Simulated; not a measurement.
# Carriers in BN (6H polytype, cell built by hand)

Wanted: the gap, valleys, effective masses and constant-relaxation-time transport of BN (6H polytype, cell built by hand).

Calculated with an electronic-structure code; DFT r2SCAN, scalar-relativistic, plane waves, PAW; PAW set soft_1.

**1. The starting structure**

The structure is hexagonal, space group P6_3mc (No. 186). Conventional cell: a = 2.550 Å, b = 2.550 Å, c = 12.492 Å, α = 90.00°, β = 90.00°, γ = 120.00°. Nearest to B lie 4 N at 1.56 Å. B has 4 N at 1.56 Å nearest. Nearest to N lie 4 B at 1.56 Å. N has 4 B at 1.56 Å nearest. Nearest to N lie 4 B at 1.56 Å. Farther neighbours and most contacts between anions are not listed.

As a file:

```xyz
12
Lattice="2.5500 0.0000 0.0000 -1.2750 2.2084 0.0000 0.0000 0.0000 12.4924" Properties=species:S:1:pos:R:3 pbc="T T T"
B     0.0000    0.0000    0.0000
B     0.0000    1.4722    2.0821
B     1.2750    0.7361    4.1641
B     0.0000    0.0000    6.2462
B     1.2750    0.7361    8.3283
B     0.0000    1.4722   10.4103
N     0.0000    0.0000    1.5615
N     0.0000    1.4722    3.6436
N     1.2750    0.7361    5.7257
N     0.0000    0.0000    7.8077
N     1.2750    0.7361    9.8898
N     0.0000    1.4722   11.9719
```

**2. A first look on a coarse mesh**

A cheap first run: it tells metal from semiconductor and sets the mesh and the occupations of what follows.

input.yaml

```yaml
crystal:
  lattice:
    - [2.55, 0.0, 0.0]
    - [-1.275, 2.208365, 0.0]
    - [0.0, 0.0, 12.492398]
  atoms:
    - { symbol: B, position: [0.0, 0.0, 0.0] }
    - { symbol: B, position: [0.333333, 0.666667, 0.166667] }
    - { symbol: B, position: [0.666667, 0.333333, 0.333333] }
    - { symbol: B, position: [0.0, 0.0, 0.5] }
    - { symbol: B, position: [0.666667, 0.333333, 0.666667] }
    - { symbol: B, position: [0.333333, 0.666667, 0.833333] }
    - { symbol: "N", position: [0.0, 0.0, 0.125] }
    - { symbol: "N", position: [0.333333, 0.666667, 0.291667] }
    - { symbol: "N", position: [0.666667, 0.333333, 0.458333] }
    - { symbol: "N", position: [0.0, 0.0, 0.625] }
    - { symbol: "N", position: [0.666667, 0.333333, 0.791667] }
    - { symbol: "N", position: [0.333333, 0.666667, 0.958333] }
kpoints:
  mp_grid: { grid: [9, 9, 2] }
hamiltonian:
  xc: r2scan
  pseudopotentials: { kind: paw, paw: { folder: soft_1 } }
scf:
  occupations: { method: gaussian, width: 0.1 }
output:
  forces: true
  stress: true
  eigenvalues: true
basis:
  ecutwfc: 600.0
```

The run is started by

```bash
$ dft run input.yaml --threads 4 --pin off --max-ram 10240MiB --backend cpu --events-out ev --progress --plain --runs-dir out
```

Numbers of over 12 decimals in the logs are rounded to 6 here.

The program printed:

```text
Warning: the atoms were moved onto the symmetric positions of the space group found under crystal.symmetry.tolerance 1.0e-5 (fractional; no operation is sought that the atoms, as they stand in a round, miss by more than twice it, and no atom is moved by as much as it), and the run uses the moved positions. Before a round's move an operation carried an atom to 2.55e-6 Å from where it should land, the largest such dist [...]
Engine: dft, aarch64-unknown-linux-gnu
Pseudopotentials: kind: paw
Pseudopotential: B, paw, valence charge 3, recommended cutoff 500 eV (meta_gga), soft_1/B.paw
Pseudopotential: N, paw, valence charge 5, recommended cutoff 500 eV (meta_gga), soft_1/N.paw
Functional definition: r2SCAN
  parameter k0 = 0.174
  parameter k1 = 0.065
  parameter a1 = 4.9479
  exchange = r2scan_x(k0 = k0, k1 = k1, a1 = a1)
  correlation = r2scan_c
Crystal: 12 atoms, lattice volume = 70.349 Å³
Basis set: ecut = 600 eV, 2317 PW (Γ), exchange–correlation on 96×96×400 points (64 copies of the dense FFT grid, shifted against one another)
Bands: 36, of which v1, the nominal top of the filled ones, is band 24 counted from 1 (23 counted from 0)
Symmetry: 12 space group operations
Space group: P63mc (ITA 186), of the structure as read, at distance tolerance 4.1e-5 Å
k-points: 24 of 162
Non-local potential: B, projectors of the file, l = 0: 2, l = 1: 2, l = 2: 1
Non-local potential: N, projectors of the file, l = 0: 2, l = 1: 2, l = 2: 1
PAW form: soft (Blöchl's): semilocal exchange-correlation on the pseudo side does not see the compensation charge
PAW frozen core: B, regenerated for the run's functional (the file was generated under x = pbe(κ = 0.804, μ = 0.219515), c = pbe(β = 0.066725))
PAW frozen core: N, regenerated for the run's functional (the file was generated under x = pbe(κ = 0.804, μ = 0.219515), c = pbe(β = 0.066725))
PAW one-centre angular grid: B, 302 points (default); XC on 223 of its mesh's 2233 points in the sphere
PAW one-centre angular grid: N, 302 points (default); XC on 160 Gauss nodes
Initial density: superposition of atomic densities (chi_scale 0.1, normalization cell, long waves kept (reshape's long-wave potential 0.00 eV rms))
Initial wavefunctions: pseudopotential atomic-orbital guess
Functional: x = r2scan, c = r2scan; τ floored in thin density (d = 2e-4 eV/Å³)
SCF iter   1: F=—  HF=-3265.526260 eV  |F-HF|=—  |Δ(HF+E_count)|=         —  Δρ=1.46e-1  dr2=1.21e1  dr2_τ=2.97e0  ethr=3.10e-3  ⟨swp⟩=6.3  Hψ=4077  notcnv=0  defer=16
preconditioner: auto → none  [insulator: Δε(μ)=6.758 eV  Ē_g=19.469 eV  σ=0.100 eV  W_gap=1.00  n_scr=10 (ndim 8)  ℏωp=30.7 eV  f_vac=0.000  D(μ)=0.00/eV (n_scr^D=0)  ε∞_Penn≈3.5]
SCF iter   2: F=—  HF=-3263.793390 eV  |F-HF|=—  |Δ(HF+E_count)|=    1.73e0  Δρ=6.10e-2  dr2=1.28e0  dr2_τ=3.45e-1  ethr=3.10e-3  ⟨swp⟩=3.0  Hψ=1870  notcnv=0  defer=163
SCF iter   3: F=—  HF=-3263.958393 eV  |F-HF|=—  |Δ(HF+E_count)|=   1.65e-1  Δρ=2.53e-2  dr2=2.37e-1  dr2_τ=1.67e-2  ethr=2.68e-3  ⟨swp⟩=3.0  Hψ=1383  notcnv=0  defer=91
automatic band count: iteration 3 solves 33 bands in place of 36: the levels show a gap, and the empty bands left out lie too high to hold charge; the band table lists the bands solved (type scf.n_extra_bands for more)
SCF iter   4: F=—  HF=-3263.996122 eV  |F-HF|=—  |Δ(HF+E_count)|=   3.77e-2  Δρ=1.84e-3  dr2=1.03e-3  dr2_τ=1.46e-4  ethr=4.94e-4  ⟨swp⟩=3.0  Hψ=1402  notcnv=0  defer=91
SCF iter   5: F=—  HF=-3263.996668 eV  |F-HF|=—  |Δ(HF+E_count)|=   5.45e-4  Δρ=5.26e-4  dr2=3.14e-4  dr2_τ=1.68e-5  ethr=2.15e-6  ⟨swp⟩=2.0  Hψ=1133  notcnv=0  defer=91
SCF iter   6: F=—  HF=-3263.996592 eV  |F-HF|=—  |Δ(HF+E_count)|=   7.57e-5  Δρ=1.69e-4  dr2=1.39e-5  dr2_τ=1.12e-6  ethr=6.55e-7  ⟨swp⟩=2.0  Hψ=1103  notcnv=0  defer=91
SCF iter   7: F=—  HF=-3263.996598 eV  |F-HF|=—  |Δ(HF+E_count)|=   5.92e-6  Δρ=4.48e-5  dr2=4.66e-7  dr2_τ=8.57e-8  ethr=2.90e-8  ⟨swp⟩=2.2  Hψ=1251  notcnv=0  defer=91
SCF iter   8: F=-3263.996599 eV  HF=-3263.996598 eV  |F-HF|=8.24e-8  |Δ(HF+E_count)|=   6.17e-7  Δρ=1.81e-5  dr2=6.51e-8  dr2_τ=1.11e-8  ethr=2.08e-10  ⟨swp⟩=14.1  Hψ=4516  notcnv=0
SCF 1 converged in 8 iterations: F = -3263.996599 eV  dr2 = 6.51e-8
  greatest PAW one-centre occupation: 0.801 electrons in one spin orbital (limit 2), on the N atom at site 9 (counted from 0), in its partial waves of l = 0
SCF converged after 8 iterations
Free energy (F): -3263.996599 eV
Harris-Foulkes:  -3263.996598 eV  (|F-HF|=8.24e-8)
Internal energy: -3263.996599 eV  (E = F + TS)
E sigma→0 (E₀):  -3263.996599 eV
Fermi energy:    14.098928 eV
--- Per-component energies (eV) ---
  E_band       = 134.857918
  E_kinetic    = 1106.458722
  E_local      = -950.907814  (includes V_loc(G=0)·N_el)
  E_nonlocal   = 249.722423
  E_hartree    = 297.090403
  E_xc         = -552.353553
  E_vxc        = -760.443625  (∫ρ·V_xc dr)
  E_paw        = -1259.137983  (= ΣΔE_a)
  E_vpaw       = -145.617478  (= ΣTr[D̂ρ^β])
  E_aug_tail   = 0.000154  (compensation charges beyond the density's cutoff)
  E_vtau       = 41.465657  (kinetic-family band-sum trace: ∫τ·v_τ [+ j·A + Jᵃ·Aᵃ] dr)
  E_ewald      = -2154.580909
  E_core_change = -0.288042  (= ΣΔE_core)
  E_smearing   = -0.000000  (= −TS)
  E_closure    = 0.000000  (closes the sum)
  Σ components = -3263.996599   (vs F -3263.996599, Δ=0.00e0)
--- Forces (eV/Å), atoms counted from 1 ---
  atom   1  B      0.00000000    -0.00000000    -0.10877593
  atom   2  B      0.00000000     0.00000000     0.14687523
  atom   3  B     -0.00000000     0.00000000    -0.01176841
  atom   4  B      0.00000000     0.00000000    -0.10877593
  atom   5  B      0.00000000    -0.00000000     0.14687523
  atom   6  B     -0.00000000    -0.00000000    -0.01176841
  atom   7  N      0.00000000     0.00000000     0.18296694
  atom   8  N      0.00000000    -0.00000000    -0.00539702
  atom   9  N     -0.00000000    -0.00000000    -0.20391574
  atom  10  N      0.00000000    -0.00000000     0.18296694
  atom  11  N      0.00000000     0.00000000    -0.00539702
  atom  12  N      0.00000000     0.00000000    -0.20391574
  max |Σ_I F_I| component: 2.98e-5 eV/Å
--- Stress (GPa, compression-positive) ---
       -0.265661       0.000000       0.000000
        0.000000      -0.265661      -0.000000
        0.000000      -0.000000       3.983177
  P = ⅓ Tr σ = 1.1506 GPa (11.506 kbar)
--- Band table (eV; the first three rows and the last of 24) ---
  k-point 0: bands = [... 20 lower, 10.5495, 11.0937, 11.1623, 11.1623, 20.5414, 20.5414, 20.8216, 21.0575, ... 5 higher]
  k-point 1: bands = [... 20 lower, 10.9742, 10.9742, 10.9742, 10.9742, 20.7902, 20.7902, 20.7902, 20.7902, ... 5 higher]
  k-point 2: bands = [... 20 lower, 10.1477, 10.2020, 10.8280, 10.9112, 20.1310, 20.6098, 20.7037, 21.0239, ... 5 higher]
  k-point 23: bands = [... 20 lower, 7.0353, 7.0353, 7.5234, 7.5234, 19.1097, 19.1097, 20.3211, 20.3211, ... 5 higher]
```

The job ended after 5.3 s (4 threads of Arm Neoverse V1, shared host; peak memory 0.56 GiB; 19 s of CPU time).

The column dr2 measures how far the density is from self-consistency, as an energy; F and HF (Harris–Foulkes) agree once it is small.

This step gave:

```yaml
free_energy: -3263.9966 eV
pressure: 1.151 GPa
energy_per_atom: -271.9997 eV
volume_per_atom: 5.862 Å³/atom
vbm_k: 0, 0, 0
cbm_k: 0, 0.4444, 0
gap_on_the_ground_state_mesh: 5.875 eV
direct_gap_on_the_ground_state_mesh: 7.891 eV
```

Force by atom:

```tsv
atom	x (eV/Å)	y (eV/Å)	z (eV/Å)	size
B1	0.000	0.000	-0.109	0.109
B2	0.000	0.000	0.147	0.147
B3	0.000	0.000	-0.012	0.012
B4	0.000	0.000	-0.109	0.109
B5	0.000	0.000	0.147	0.147
B6	0.000	0.000	-0.012	0.012
N7	0.000	0.000	0.183	0.183
N8	0.000	0.000	-0.005	0.005
N9	0.000	0.000	-0.204	0.204
N10	0.000	0.000	0.183	0.183
N11	0.000	0.000	-0.005	0.005
N12	0.000	0.000	-0.204	0.204
```

The cell starts compressed (1.2 GPa), and the mesh shows a gap of 5.88 eV.

**3. Relaxing the structure**

Gaps and masses hang on the geometry, which is therefore relaxed at this level first.

input.yaml: that of step 2 with these lines changed.

```diff
@@ -24,3 +24,3 @@
 scf:
-  occupations: { method: gaussian, width: 0.1 }
+  occupations: { method: gaussian, width: 0.02 }
 output:
@@ -31 +31,6 @@
   ecutwfc: 600.0
+relax:
+  adjacent_minimum: "off"
+  f_tol: 0.005
+  max_steps: 80
+  cell: { stress_tol: 0.05 }
```

The program printed:

```text
[...]
Crystal: 12 atoms, lattice volume = 70.349 Å³
Basis set: ecut = 600 eV, 2317 PW (Γ), exchange–correlation on 96×96×400 points (64 copies of the dense FFT grid, shifted against one another)
Bands: 36, of which v1, the nominal top of the filled ones, is band 24 counted from 1 (23 counted from 0)
Symmetry: 12 space group operations
[...]
k-points: 24 of 162
[...]
SCF iter   1: F=—  HF=-3265.526401 eV  |F-HF|=—  |Δ(HF+E_count)|=         —  Δρ=1.46e-1  dr2=1.21e1  dr2_τ=2.97e0  ethr=3.10e-3  ⟨swp⟩=6.6  Hψ=3991  notcnv=0  defer=19
[...]
SCF iter   8: F=-3263.996599 eV  HF=-3263.996598 eV  |F-HF|=8.26e-8  |Δ(HF+E_count)|=   6.09e-7  Δρ=1.81e-5  dr2=6.52e-8  dr2_τ=1.11e-8  ethr=2.08e-10  ⟨swp⟩=14.0  Hψ=5186  notcnv=0
SCF 1 converged in 8 iterations: F = -3263.996599 eV  dr2 = 6.52e-8
[...]
relax step   1: F+E_penalty+E_count = -3263.99659858 eV  Δ(F+E_penalty+E_count) = +0.000e0 eV  max|allowed force component| = 2.039e-1 eV/Å  Δτ_max = 0.0000 Å  P = +1.151 GPa  Ω = 70.349 Å³  (8 SCF iters, dr2 threshold 1.00e-7 eV, accepted)
Crystal: 12 atoms, lattice volume = 70.467 Å³
Basis set: ecut = 600 eV, 2355 PW (Γ), exchange–correlation on 96×96×400 points (64 copies of the dense FFT grid, shifted against one another)
[...]
iter 1 solved again at ethr=2.39e-6 eV; its pass at ethr=3.10e-3 eV (dr2=1.15e-3 eV) is discarded
[...]
SCF iter   5: F=-3264.001964 eV  HF=-3264.001964 eV  |F-HF|=1.24e-7  |Δ(HF+E_count)|=   4.07e-7  Δρ=2.96e-5  dr2=1.81e-7  dr2_τ=2.52e-8  ethr=2.50e-9  ⟨swp⟩=8.6  Hψ=4255  notcnv=0
SCF 2 converged in 5 iterations: F = -3264.001964 eV  dr2 = 1.81e-7
[...]
relax step   2: F+E_penalty+E_count = -3264.00196380 eV  Δ(F+E_penalty+E_count) = -5.365e-3 eV  max|allowed force component| = 1.561e-1 eV/Å  Δτ_max = 0.0060 Å  P = +0.456 GPa  Ω = 70.467 Å³  energy of the carried Pulay correction = -6.416e-5 eV  (5 SCF iters, dr2 threshold 1.20e-6 eV, accepted)
Crystal: 12 atoms, lattice volume = 70.524 Å³
[...]
SCF iter   4: F=-3264.002904 eV  HF=-3264.002904 eV  |F-HF|=1.40e-7  |Δ(HF+E_count)|=   8.77e-7  Δρ=4.61e-5  dr2=7.97e-7  dr2_τ=1.07e-7  ethr=2.50e-9  ⟨swp⟩=9.6  Hψ=4693  notcnv=0
SCF 3 converged in 4 iterations: F = -3264.002904 eV  dr2 = 7.97e-7
relax step   3: F+E_penalty+E_count = -3264.00290388 eV  Δ(F+E_penalty+E_count) = -9.401e-4 eV  max|allowed force component| = 7.561e-2 eV/Å  Δτ_max = 0.0019 Å  P = +0.145 GPa  Ω = 70.524 Å³  energy of the carried Pulay correction = -9.517e-5 eV  (4 SCF iters, dr2 threshold 1.20e-6 eV, accepted)
[...]
relax step   4: F+E_penalty+E_count = -3264.00314629 eV  Δ(F+E_penalty+E_count) = -2.424e-4 eV  max|allowed force component| = 9.598e-4 eV/Å  Δτ_max = 0.0016 Å  P = -0.001 GPa  Ω = 70.551 Å³  energy of the carried Pulay correction = -1.099e-4 eV  (4 SCF iters, dr2 threshold 3.57e-7 eV, accepted)
Basis set: ecut = 600 eV, 2355 PW (Γ), exchange–correlation on 96×96×432 points (64 copies of the dense FFT grid, shifted against one another)
[...]
SCF iter   5: F=-3264.003231 eV  HF=-3264.003231 eV  |F-HF|=3.50e-11  |Δ(HF+E_count)|=  3.73e-11  Δρ=2.87e-7  dr2=1.99e-11  dr2_τ=4.59e-12  ethr=1.00e-12  ⟨swp⟩=5.7  Hψ=3029  notcnv=0
SCF 5 converged in 5 iterations: F = -3264.003231 eV  dr2 = 1.99e-11
relax step   5: F+E_penalty+E_count = -3264.00323067 eV  Δ(F+E_penalty+E_count) = -8.438e-5 eV  max|allowed force component| = 1.005e-3 eV/Å  Δτ_max = 0.0000 Å  P = -0.001 GPa  Ω = 70.551 Å³  stress off target by 1.51e-3 GPa  SCF on the basis re-selected at this cell (its energy is not comparable with the rows above)  (5 SCF iters)
basis re-selected at this cell: Δ(F+E_penalty+E_count) = -8.438e-5 eV, ΔP = +0.000 GPa vs the last step (what re-selecting the basis moved, of the pressure what is left beyond the Pulay correction that the steps carried, after the strain that the cell walked since its last selection, with what the two solves' SCF thresholds leave and, on support functions, any second-order correction that the steps lacked; it is no measure of the basis error at this ecutwfc). The dense FFT grid was sized anew with the basis: this SCF ran on 24×24×108 points, the steps before it on 24×24×100, so part of this shift can come from that change (see relax.cell in the input reference). [rest of the remark cut]
SCF converged after 5 iterations
Free energy (F): -3264.003231 eV
[...]
Internal energy: -3264.003231 eV  (E = F + TS)
E sigma→0 (E₀):  -3264.003231 eV
Fermi energy:    14.049347 eV
[...]
--- Forces (eV/Å), atoms counted from 1 ---
  atom   1  B     -0.00000000     0.00000000    -0.00048354
  atom   2  B     -0.00000000    -0.00000000     0.00076538
  atom   3  B     -0.00000000    -0.00000000     0.00094617
  atom   4  B     -0.00000000    -0.00000000    -0.00048354
  atom   5  B     -0.00000000     0.00000000     0.00076538
  atom   6  B     -0.00000000     0.00000000     0.00094617
  atom   7  N      0.00000000    -0.00000000     0.00039995
  atom   8  N      0.00000000     0.00000000    -0.00101364
  atom   9  N      0.00000000     0.00000000    -0.00066609
  atom  10  N      0.00000000     0.00000000     0.00039995
  atom  11  N      0.00000000    -0.00000000    -0.00101364
  atom  12  N      0.00000000    -0.00000000    -0.00066609
  max |Σ_I F_I| component: 1.04e-4 eV/Å
--- Stress (GPa, compression-positive) ---
       -0.000348       0.000000      -0.000000
        0.000000      -0.000348      -0.000000
       -0.000000      -0.000000      -0.001511
  P = ⅓ Tr σ = -0.0007 GPa (-0.007 kbar)
--- Band table (eV; the first three rows and the last of 24) ---
  k-point 0: bands = [... 20 lower, 10.5214, 11.0332, 11.1222, 11.1222, 20.5288, 20.5288, 20.6529, 21.0564, ... 8 higher]
  k-point 1: bands = [... 20 lower, 10.9377, 10.9377, 10.9377, 10.9377, 20.7768, 20.7768, 20.7768, 20.7768, ... 8 higher]
  k-point 2: bands = [... 20 lower, 10.1117, 10.1738, 10.7724, 10.8678, 20.1066, 20.5809, 20.6224, 21.0083, ... 8 higher]
  k-point 23: bands = [... 20 lower, 7.0219, 7.0219, 7.4450, 7.4450, 19.0291, 19.0291, 20.2081, 20.2081, ... 8 higher]
--- Relaxed structure (4 steps of the walk, 4 accepted, 1 SCFs on fresh bases) ---
  F+E_penalty+E_count = -3264.00323067 eV   max|allowed force component| = 1.005e-3 eV/Å   (the final SCF, on the basis selected at the relaxed cell)
  cell:  # Å, volume = 70.5509 Å³
    - [2.548785, 0, 4.746216499172719e-19]
    - [-1.274393, 2.207313, -2.3731082495863594e-19]
    - [2.3251616683837655e-18, 0, 12.540236]
  atoms:
    - { symbol: B, position: [0, 0, -0.000284348] }
    - { symbol: B, position: [0.333333, 0.666667, 0.167110] }
    - { symbol: B, position: [0.666667, 0.333333, 0.333219] }
    - { symbol: B, position: [0, 0, 0.499716] }
    - { symbol: B, position: [0.666667, 0.333333, 0.667110] }
    - { symbol: B, position: [0.333333, 0.666667, 0.833219] }
    - { symbol: N, position: [1.0469726276265333e-19, 0, 0.125385] }
    - { symbol: N, position: [0.333333, 0.666667, 0.291710] }
    - { symbol: N, position: [0.666667, 0.333333, 0.457860] }
    - { symbol: N, position: [1.0469726276265241e-19, 0, 0.625385] }
    - { symbol: N, position: [0.666667, 0.333333, 0.791710] }
    - { symbol: N, position: [0.333333, 0.666667, 0.957860] }
```

It took 23 s on 4 threads; peak memory 0.61 GiB; 88 s of CPU time.

Step by step:

```tsv
step	energy less that of the first step (eV)	largest force component (eV/Å)	pressure (GPa)	volume (Å³)
1	0.0000	0.2039	1.15	70.35
2	-0.0054	0.1561	0.46	70.47
3	-0.0063	0.0756	0.14	70.52
4	-0.0065	0.0010	0.00	70.55
5*	-0.0066	0.0010	0.00	70.55
```

Relaxation steps marked * repeat the geometry before them on a plane-wave basis chosen anew for their cell, so energy and pressure can jump there.

The run keeps the 12 symmetry operations that it works with, so distortions that break them were not tested.

```tsv
conventional cell, symmetrised	before	after	change
a (Å)	2.550	2.549	-0.0 %
b (Å)	2.550	2.549	-0.0 %
c (Å)	12.492	12.540	+0.4 %
volume (Å³/atom)	5.86	5.88	+0.3 %
```

The relaxed structure:

```cif
data_structure
_symmetry_space_group_name_H-M 'P 1'
_symmetry_Int_Tables_number 1
_cell_length_a 2.5488
_cell_length_b 2.5488
_cell_length_c 12.5402
_cell_angle_alpha 90.000
_cell_angle_beta 90.000
_cell_angle_gamma 120.000
_cell_volume 70.55
loop_
_atom_site_label
_atom_site_type_symbol
_atom_site_fract_x
_atom_site_fract_y
_atom_site_fract_z
_atom_site_occupancy
B1 B 0.00000 0.00000 0.99972 1
B2 B 0.33333 0.66667 0.16711 1
B3 B 0.66667 0.33333 0.33322 1
B4 B 0.00000 0.00000 0.49972 1
B5 B 0.66667 0.33333 0.66711 1
B6 B 0.33333 0.66667 0.83322 1
N7 N 0.00000 0.00000 0.12538 1
N8 N 0.33333 0.66667 0.29171 1
N9 N 0.66667 0.33333 0.45786 1
N10 N 0.00000 0.00000 0.62538 1
N11 N 0.66667 0.33333 0.79171 1
N12 N 0.33333 0.66667 0.95786 1
```

This step gave:

```
free energy                         : -3264.0032 eV
pressure                            : -7.35e-4 GPa
energy per atom                     : -272.0003 eV
volume per atom                     : 5.879 Å³/atom
gap on the ground-state mesh        : 5.854 eV
direct gap on the ground-state mesh : 7.883 eV
```

The relaxation ends with a largest force component of 0.0010 eV/Å and a pressure of 0.00 GPa.

[end of part 1 of 2]

[Launcher and loader lines and one remark on files are left out of these logs.]

[Logs are printed without paths, hosts, clocks, repeated set-up lines and the standing remarks that a program may print on its own settings, such as how far it seeks lower states.]

[Hosts, paths, dates, database ids (printed as entryN), source tags and the programs' standing remarks are cut or masked in the printed files.]
